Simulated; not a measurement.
## Re in Ru(0001), 2x2: scattering by a point defect

Aim: the resistance that Re in Ru(0001), 2x2 adds to the host.

Method: plane-wave DFT, PBE, PAW files; ballistic transport by layer matching (Landauer), zero bias; PAW set soft_1, in the first sound run; inputs show where later runs differ.

Report form: the programs' logs are mostly left out.

## 1. Set-up

The cell holds 64 atoms: 63 Ru and 1 Re. Cell: a = 5.412 Å, b = 5.412 Å, c = 34.255 Å, α = 90.0°, β = 90.0°, γ = 120.0°. It derives from Ru. Regions: lead, 40 atoms (40 Ru); scattering region, 24 atoms (23 Ru and 1 Re). The structure is stacked along c, and the current runs across the ab planes.

## 2. Transmission at ideal sites

The defect sits in one plane of the supercell, all atoms on ideal sites; the layers about the cell's end are the lead. The mesh across the current, 12×12, is finer than the density's, because channels open and close sharply across the zone. Energies from -0.1 to 0.1 eV in steps of 0.05 eV are too few for the program's thermal sum, so it prints no conductance; for a metal the transmission near the Fermi level serves, at a fraction of the cost.

input.yaml

```yaml
crystal:
  lattice:
    - [5.4116, 0.0, 0.0]
    - [-2.7058, 4.6865830751, 0.0]
    - [0.0, 0.0, 34.2552]
  atoms:
    - { symbol: Ru, position: [0.1666666667, 0.3333333333, 0.03125] }
    - { symbol: Ru, position: [0.1666666667, 0.8333333333, 0.03125] }
    - { symbol: Ru, position: [0.6666666667, 0.3333333333, 0.03125] }
    - { symbol: Ru, position: [0.6666666667, 0.8333333333, 0.03125] }
    - { symbol: Ru, position: [0.3333333333, 0.1666666667, 0.09375] }
    - { symbol: Ru, position: [0.3333333333, 0.6666666667, 0.09375] }
    - { symbol: Ru, position: [0.8333333333, 0.1666666667, 0.09375] }
    - { symbol: Ru, position: [0.8333333333, 0.6666666667, 0.09375] }
[... 52 atom lines left out ...]
    - { symbol: Ru, position: [0.3333333333, 0.1666666667, 0.96875] }
    - { symbol: Ru, position: [0.3333333333, 0.6666666667, 0.96875] }
    - { symbol: Ru, position: [0.8333333333, 0.1666666667, 0.96875] }
    - { symbol: Ru, position: [0.8333333333, 0.6666666667, 0.96875] }
kpoints:
  mp_grid: { grid: [5, 5, 1] }
hamiltonian:
  xc: pbe
  pseudopotentials: { kind: paw, paw: { folder: soft_1 } }
scf:
  occupations: { method: fermi_dirac, width: 0.1 }
output:
  transmission: { leads: [[0, 8]], kmesh: [12, 12], e_range: [-0.1, 0.1], de: 0.05 }
  write_potential: true
  write_density: true
  volumetric_format: npy
  elf: true
```

Run with:

```
dft run input.yaml --threads 4 --pin off --max-ram 15360MiB --backend cpu --events-out ev --progress --plain --runs-dir out
```

Wall time 6.6 min (4 threads of Intel Xeon Platinum 8259CL at 2.50GHz (Skylake/Cascade Lake), shared host); peak memory 8.2 GiB; 22 min of CPU time.

This run has no spin polarisation although its electron count is odd.

Numbers from this step:

| Quantity | Value |
| --- | --- |
| free energy | -381230.0909 eV |
| energy at zero smearing | -381229.0682 eV |
| Fermi energy | 23.42 eV |
| cell area | 25.36 Å² |
| transmission per spin nearest the Fermi level | 5.225 |
| open channels per spin nearest the Fermi level | 5.931 |
| step of the lead's potential | 0.9 meV |

Per spin. The transmission, zone mean by energy, zero at the Fermi level:

| energy (eV) | transmission, zone mean |
| --- | --- |
| -0.1000 | 5.20 |
| -0.0500 | 5.27 |
| 0.0000 | 5.22 |
| 0.0500 | 5.19 |
| 0.1000 | 4.64 |

Per spin. Table of open channels, zone mean, lead by energy, zero at the Fermi level:

| energy (eV) | open channels, zone mean, lead |
| --- | --- |
| -0.1000 | 5.64 |
| -0.0500 | 6.01 |
| 0.0000 | 5.93 |
| 0.0500 | 5.81 |
| 0.1000 | 5.22 |

Transmission over k1 and k2. At 0.0000 eV from the Fermi level.

Ten even steps from '0' (2.9) to '9' (11.7):
```
231001322112
012222210101
002433420011
002348432002
212389983212
332449994423
221238998321
020023484320
011002433420
010101222221
221122310013
320002320002
```
Columns: k1 (b1) from -0.5 to 0.417; rows upwards: k2 (b2) from -0.5 to 0.417.

Open channels over k1 and k2. At 0.0000 eV from the Fermi level.

Ten even steps from '0' (3.0) to '9' (12.0):
```
342112434224
122222221212
012444421022
112448442114
322489984223
342449994424
332248998422
141124484421
022012444421
121212222222
342243421124
331013331013
```
Columns: k1 (b1) from -0.5 to 0.417; rows upwards: k2 (b2) from -0.5 to 0.417.

Valence density in the ca plane at fractional y = 0.333, with atoms of Ru and Re within 0.2 Å of it. It is the smooth field of the valence electrons, not physical close to the nuclei.

Ten even steps from '0' (0 e/Å³) to '9' (11 e/Å³), each cell a mean:
```
00000001100000000001000000000001000000000011
00000001100000000001000000000001000000000011
01100000000001100000000012100000000011000000
26630000000037520000000157410000000266300000
38941000000159830000000279620000000389510000
25520000000036510000000146410000000256300000
01100000000001100000000001000000000011000000
00000001100000000001000000000001000000000011
00000001100000000001000000000001000000000011
01100000000001100000000011100000000011000000
26630000000037520000000145310000000266300000
38941000000159830000000155510000000389510000
25520000000036510000000134310000000256300000
01100000000001100000000001000000000011000000
```
Columns run along c (16.0 Å, from fractional 0.27 to 0.73 of the cell), rows up along a (5.4 Å). Atoms in or near the plane, at fractional coordinates: Ru at (0.28, 0.17), Ru at (0.28, 0.67), Ru at (0.41, 0.17), Ru at (0.41, 0.67), Re at (0.53, 0.17), Ru at (0.53, 0.67), Ru at (0.66, 0.17), Ru at (0.66, 0.67).

ELF in the ca plane at fractional y = 0.333, with atoms of Ru and Re within 0.2 Å of it. It is the smooth field of the valence electrons, not physical close to the nuclei.

Values, 8 rows by 16 columns, each cell a mean:
```
0.27 0.27 0.34 0.30 0.28 0.28 0.30 0.34 0.30 0.30 0.28 0.38 0.26 0.27 0.26 0.39
0.43 0.34 0.28 0.28 0.38 0.39 0.28 0.28 0.33 0.44 0.28 0.29 0.29 0.46 0.30 0.29
0.55 0.43 0.30 0.29 0.50 0.50 0.29 0.30 0.43 0.55 0.30 0.30 0.35 0.57 0.35 0.29
0.45 0.34 0.28 0.28 0.39 0.40 0.28 0.27 0.34 0.46 0.28 0.27 0.30 0.47 0.30 0.27
0.27 0.27 0.34 0.30 0.28 0.28 0.30 0.34 0.30 0.30 0.28 0.38 0.26 0.27 0.26 0.39
0.43 0.34 0.28 0.28 0.38 0.39 0.28 0.30 0.36 0.48 0.30 0.28 0.29 0.46 0.30 0.29
0.55 0.43 0.30 0.29 0.50 0.50 0.29 0.31 0.48 0.61 0.33 0.30 0.35 0.57 0.36 0.29
0.45 0.34 0.28 0.28 0.39 0.40 0.28 0.29 0.37 0.50 0.30 0.27 0.30 0.47 0.30 0.27
```
Columns run along c (16.0 Å, from fractional 0.27 to 0.73 of the cell), rows up along a (5.4 Å). Atoms in or near the plane, at fractional coordinates: Ru at (0.28, 0.17), Ru at (0.28, 0.67), Ru at (0.41, 0.17), Ru at (0.41, 0.67), Re at (0.53, 0.17), Ru at (0.53, 0.67), Ru at (0.66, 0.17), Ru at (0.66, 0.67).

Electrostatic potential energy in the ca plane at fractional y = 0.333, with atoms of Ru and Re within 0.2 Å of it. With pseudopotentials it is smooth inside the atoms' cores, unlike the true potential.

Ten even steps from '0' (-70 eV) to '9' (24 eV), each cell a mean:
```
99999986689999999976799999999876799999999866
99999986689999999976799999999976899999999866
86579998899975689998899865689988999865799988
41038999999730158999999620269999998410389999
30027999999610038999999500059999998300279999
51148999999831259999999621279999998511489999
86689998899986789998899976799988999866899988
99999986689999999976799999999876799999999866
99999986689999999976799999999876899999999866
86579998899975689998899865689988999865799988
41038999999730158999999632369999998410389999
30027999999610038999998521258999998300279999
51148999999831259999999632369999998511489999
86689998899986789998899876789988999866899988
```
Columns run along c (16.0 Å, from fractional 0.27 to 0.73 of the cell; values clipped at the 3rd and 97th percentile), rows up along a (5.4 Å). Atoms in or near the plane, at fractional coordinates: Ru at (0.28, 0.17), Ru at (0.28, 0.67), Ru at (0.41, 0.17), Ru at (0.41, 0.67), Re at (0.53, 0.17), Ru at (0.53, 0.67), Ru at (0.66, 0.17), Ru at (0.66, 0.67).

Over the solved energies the transmission per spin lies between 4.64 and 5.27, out of 5.72 channels of the lead on average (up to 6.01).

## 3. Resistance at ideal sites

This step: plane-wave DFT, PBE, PAW files; ballistic transport by layer matching (Landauer), zero bias; area resistance of the defect plane and resistivity an atomic per cent; PAW set soft_1.

This step gave:

| Item | Value |
| --- | --- |
| area resistance | 0.07261 fΩ m² |
| T over the leads' mean channel count | 0.8840 |
| resistivity per at.% scaled from this dense plane, with the factor 3/4 for isotropic scattering | 1.017 µΩ cm |

Averaged over the energies near the Fermi level, 88.4 % of the channels pass, which makes 0.0726 fΩ m².

By hand, with T and the leads' channels N averaged over the energies near the Fermi level: RA = A (h/2e²)(1/T − 1/N) = 25.36×10⁻²⁰ m² × 12 906 Ω × (1/5.230 − 1/5.917) = 0.0726 fΩ m². Per atomic per cent: RA × A / V_atom × 0.01 × 3/4 = 1.02 µΩ cm, with the host's V_atom = 13.57 Å³.

## 4. Relaxing the neighbours

The neighbours of the defect are let go while the lead's layers stay on their sites, since a lead must repeat to 0.01 Å.

This step: plane-wave DFT, PBE, PAW files; relaxation with the lead's layers held; PAW set soft_1.

Changes to input.yaml since step 2:

```diff
@@ -77,7 +77,6 @@
   occupations: { method: fermi_dirac, width: 0.1 }
-output:
-  transmission: { leads: [[0, 8]], kmesh: [12, 12], e_range: [-0.1, 0.1], de: 0.05 }
-  write_potential: true
-  write_density: true
-  volumetric_format: npy
-  elf: true
+relax:
+  f_tol: 0.03
+  max_steps: 40
+  constraints:
+    - { sites: [0, 1, 2, 3, 4, 5, 6, 7, 8, 9, 10, 11, 12, 13, 14, 15, 16, 17, 18, 19, 44, 45, 46, 47, 48, 49, 50, 51, 52, 53, 54, 55, 56, 57, 58, 59, 60, 61, 62, 63] }
```

Wall time 5.1 min (4 threads); peak memory 8.3 GiB; 19 min of CPU time.

Step by step:

| step | energy less that of the first step (eV) | largest force component (eV/Å) |
| --- | --- | --- |
| 1 | 0.0000 | 0.1698 |
| 2 | -0.0078 | 0.0472 |
| 3 | -0.0095 | 0.0062 |

The atoms that moved most (Å):

| atom | dx | dy | dz | length |
| --- | --- | --- | --- | --- |
| Ru32 | 0.000 | 0.000 | -0.014 | 0.014 |
| Ru26 | -0.004 | -0.002 | -0.013 | 0.013 |
| Ru28 | 0.004 | -0.002 | -0.013 | 0.013 |
| Ru27 | 0.000 | 0.004 | -0.013 | 0.013 |
| Ru35 | 0.000 | 0.011 | -0.002 | 0.012 |
| Ru34 | -0.010 | -0.006 | -0.002 | 0.012 |
| Ru36 | 0.010 | -0.006 | -0.002 | 0.012 |
| Ru40 | 0.000 | 0.000 | 0.010 | 0.010 |

This step gave:

| Property | Result |
| --- | --- |
| free energy | -381230.1006 eV |
| energy at zero smearing | -381229.0790 eV |

The largest force component on a free atom ends at 0.0062 eV/Å, under the tolerance of 0.03, after 3 steps.

## 5. Transmission after relaxation, relaxed yes

The transmission is solved again on the relaxed atoms.

This step: plane-wave DFT, PBE, PAW files; ballistic transport by layer matching (Landauer), zero bias; PAW set soft_1.

input.yaml

```yaml
crystal:
  lattice:
    - [5.4116, 0.0, 0.0]
    - [-2.7058, 4.6865830751, 0.0]
    - [0.0, 0.0, 34.2552]
  atoms:
    - { symbol: Ru, position: [0.1666666667, 0.3333333333, 0.03125] }
    - { symbol: Ru, position: [0.1666666667, 0.8333333333, 0.03125] }
    - { symbol: Ru, position: [0.6666666667, 0.3333333333, 0.03125] }
    - { symbol: Ru, position: [0.6666666667, 0.8333333333, 0.03125] }
    - { symbol: Ru, position: [0.3333333333, 0.1666666667, 0.09375] }
    - { symbol: Ru, position: [0.3333333333, 0.6666666667, 0.09375] }
    - { symbol: Ru, position: [0.8333333333, 0.1666666667, 0.09375] }
    - { symbol: Ru, position: [0.8333333333, 0.6666666667, 0.09375] }
[... 52 atom lines left out ...]
    - { symbol: Ru, position: [0.3333333333, 0.1666666667, 0.96875] }
    - { symbol: Ru, position: [0.3333333333, 0.6666666667, 0.96875] }
    - { symbol: Ru, position: [0.8333333333, 0.1666666667, 0.96875] }
    - { symbol: Ru, position: [0.8333333333, 0.6666666667, 0.96875] }
kpoints:
  mp_grid: { grid: [5, 5, 1] }
hamiltonian:
  xc: pbe
  pseudopotentials: { kind: paw, paw: { folder: soft_1 } }
scf:
  occupations: { method: fermi_dirac, width: 0.1 }
output:
  transmission:
    leads: [[0, 8]]
    kmesh: [10, 10]
    e_range: [-0.05, 0.05]
    de: 0.05
  write_potential: true
  write_density: true
  volumetric_format: npy
```

Run time: 4.5 min. Hardware: 4 threads; peak memory 8.2 GiB.

Numbers from this step:

```
free energy                                    : -381230.1004 eV
energy at zero smearing                        : -381229.0788 eV
transmission per spin nearest the Fermi level  : 4.960
open channels per spin nearest the Fermi level : 5.28
step of the lead's potential                   : 3.6 meV
```

Per spin. The transmission, zone mean by energy, zero at the Fermi level:

| energy (eV) | transmission, zone mean |
| --- | --- |
| -0.0500 | 4.87 |
| 0.0000 | 4.96 |
| 0.0500 | 5.34 |

Transmission over k1 and k2. At 0.0000 eV from the Fermi level.

Values, 10 rows by 10 columns:
```
 3.5  5.0  4.7  4.6  4.7  5.0  3.5  2.8  2.0  2.8
 2.9  4.7  4.8  4.8  4.8  4.8  4.7  2.9  2.0  2.0
 2.9  4.6  4.8  6.8  8.7  6.8  4.8  4.6  2.9  2.8
 3.5  4.7  4.8  8.7 11.6 11.6  8.7  4.8  4.7  3.5
 5.4  5.0  4.8  6.8 11.6 11.6 11.6  6.8  4.8  5.0
 3.5  3.5  4.7  4.8  8.7 11.6 11.6  8.7  4.8  4.7
 2.9  2.8  2.9  4.6  4.8  6.8  8.7  6.8  4.8  4.6
 2.9  2.0  2.0  2.9  4.7  4.8  4.8  4.8  4.8  4.7
 3.5  2.8  2.0  2.8  3.5  5.0  4.7  4.6  4.7  5.0
 5.4  3.5  2.9  2.9  3.5  5.4  3.5  2.9  2.9  3.5
```
Columns: k1 (b1) from -0.5 to 0.4; rows upwards: k2 (b2) from -0.5 to 0.4.

Over the solved energies the transmission per spin lies between 4.87 and 5.34, out of 5.5 channels of the lead on average (up to 6.06).

## 6. Resistance after relaxation

This step: plane-wave DFT, PBE, PAW files; ballistic transport by layer matching (Landauer), zero bias; area resistance of the defect plane and resistivity an atomic per cent; PAW set soft_1.

This step gave:

* area resistance: 0.05244 fΩ m²
* T over the leads' mean channel count: 0.9190
* resistivity per at.% scaled from this dense plane, with the factor 3/4 for isotropic scattering: 0.7348 µΩ cm

Averaged over the energies near the Fermi level, 91.9 % of the channels pass, which makes 0.0524 fΩ m², against 0.0726 on ideal sites.

## 7. Results

```json
{
  "share of channels that pass, rigid": "0.884",
  "area resistance, rigid": "0.0726 fΩ m²",
  "resistivity per at.% from the area resistance, times 3/4, rigid": "1.02 µΩ cm",
  "share of channels that pass, relaxed": "0.919",
  "area resistance, relaxed": "0.0524 fΩ m²",
  "resistivity per at.% from the area resistance, times 3/4, relaxed": "0.735 µΩ cm"
}
```

In words: The plane of defects adds 0.052 fΩ m². Scaled to one atomic per cent that is 0.98 µΩ cm as it stands and 0.73 with the factor 3/4 for isotropic scattering on a spherical Fermi surface. These are rough estimates of the dilute value, not bounds. One Re in each 2x2 cell reflects 8.1 % of the lead's channels. The relaxed cell differs by -28 % in resistance; between the two runs the lead's own channel count goes from 5.92 to 5.5, so sampling may have a part in it. The defects form a dense periodic sheet that scatters coherently, unlike a dilute random alloy. T and N are means over the solved energies nearest the Fermi level. Spin-orbit coupling is left out, which matters for Re.

[Logs are printed without paths, hosts, clocks, repeated set-up lines and the standing remarks that a program may print on its own settings, such as how far it seeks lower states.]

[Hosts, paths, dates, database ids (printed as entryN), source tags and the programs' standing remarks are cut or masked in the printed files.]
